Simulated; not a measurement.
## CuF (model cell, started as CsCl type), mode at q = (0, 0, -0.5) of 134.4i cm⁻¹, pattern of space group no. 51: energy from the parent against largest atomic shift, fitted and tested on a withheld row

System: CuF (model cell, started as CsCl type), mode at q = (0, 0, -0.5) of 134.4i cm⁻¹, pattern of space group no. 51, 2 Cu and 2 F in the cell. Cell as run: a = 2.738, b = 2.738, c = 5.477 Å, angles 90.0, 90.0, 90.0°, 4 atoms. From the study “CuF (model cell, started as CsCl type): a soft mode frozen in”.

Method: DFT r2SCAN, scalar-relativistic, plane waves, PAW. Settings shared by all rows: cutoff 500 eV, Methfessel-Paxton occupations, smearing width 0.15 eV. Each path keeps the symmetry of its pattern, so a lower phase may lie along a pattern not tried. The starting cell was built on a prototype and not taken from a measurement, so the phase need not exist.

The table, with one value held back:

| largest atomic shift (Å) | energy from the parent (meV/atom) |
| --- | --- |
| 0 | 0.00 |
| 0.04 | -0.53 |
| 0.08 | -2.07 |
| 0.14 | -5.95 |
| 0.22 | -13.29 |
| 0.32 | -24.51 |
| 0.45 | ? |
| 0.6 | -23.96 |

**Question.** What energy from the parent should the row at largest atomic shift = 0.45 Å hold? Fit a suitable law to the other rows.

**Law.** Measured from the parent, where it is zero, the energy is expanded in even powers of the amplitude, as for a mode whose two signs are alike. In symbols, E = c2 u² + c4 u⁴ + c6 u⁶, with energy from the parent in meV/atom.

**Fit.** Least squares on 6 rows gives c2 = -311.318, c4 = 715.073 and c6 = -97.7253.

| largest atomic shift (Å) | computed | fit | computed − fit |
| --- | --- | --- | --- |
| 0.04 | -0.53 | -0.496 | -0.034 |
| 0.08 | -2.07 | -1.963 | -0.107 |
| 0.14 | -5.95 | -5.828 | -0.122 |
| 0.22 | -13.29 | -13.404 | 0.114 |
| 0.32 | -24.51 | -24.486 | -0.024 |
| 0.6 | -23.96 | -23.960 | 0.000 |

The quadratic term is negative, so the parent is unstable along this mode; the fit's minimum lies at u = 0.478 Å, 35 meV/atom down.

**Prediction.** At largest atomic shift = 0.45 Å the law predicts -34.531 meV/atom. The computed value is -32.49 meV/atom, 2.041 above the prediction (5.9 % of it). The row lies between fitted rows, so this is an interpolation. The miss is 25 times the rms residual of the fit, 0.083.

So the prediction fails: the law follows the fitted rows but not this one.

Measured cost of this study's runs, whether or not they are used above (r2SCAN, CuF, cutoff 500 eV), all on 4 threads of Arm Neoverse V1, shared host:

| run | atoms | k-mesh | q-mesh | runs | wall time |
| --- | --- | --- | --- | --- | --- |
| SCF | 2 | 8×8×8 | – | 1 | 1.2 s |
| cell relaxation | 2 | 8×8×8 | – | 1 | 3.7 s |
| cell relaxation | 2 | 14×14×14 | – | 1 | 5.6 s |
| cell relaxation | 2 | 16×16×16 | – | 1 | 6.8 s |
| DFPT phonons | 2 | 16×16×16 | – | 1 | 32 s |
| DFPT phonons | 2 | 16×16×16 | 4×4×4 | 1 | 26 min |
| SCF | 4 | 14×14×8 | – | 17 | 6.1 to 11 s each |
| cell relaxation | 4 | 14×14×8 | – | 1 | 4.1 min |
| cell relaxation | 4 | 10×10×4 | – | 1 | 10 s |
| DFPT phonons | 4 | 10×10×4 | – | 1 | 8.2 min |

[Hosts, paths, dates, database ids (printed as entryN), source tags and the programs' standing remarks are cut or masked in the printed files.]
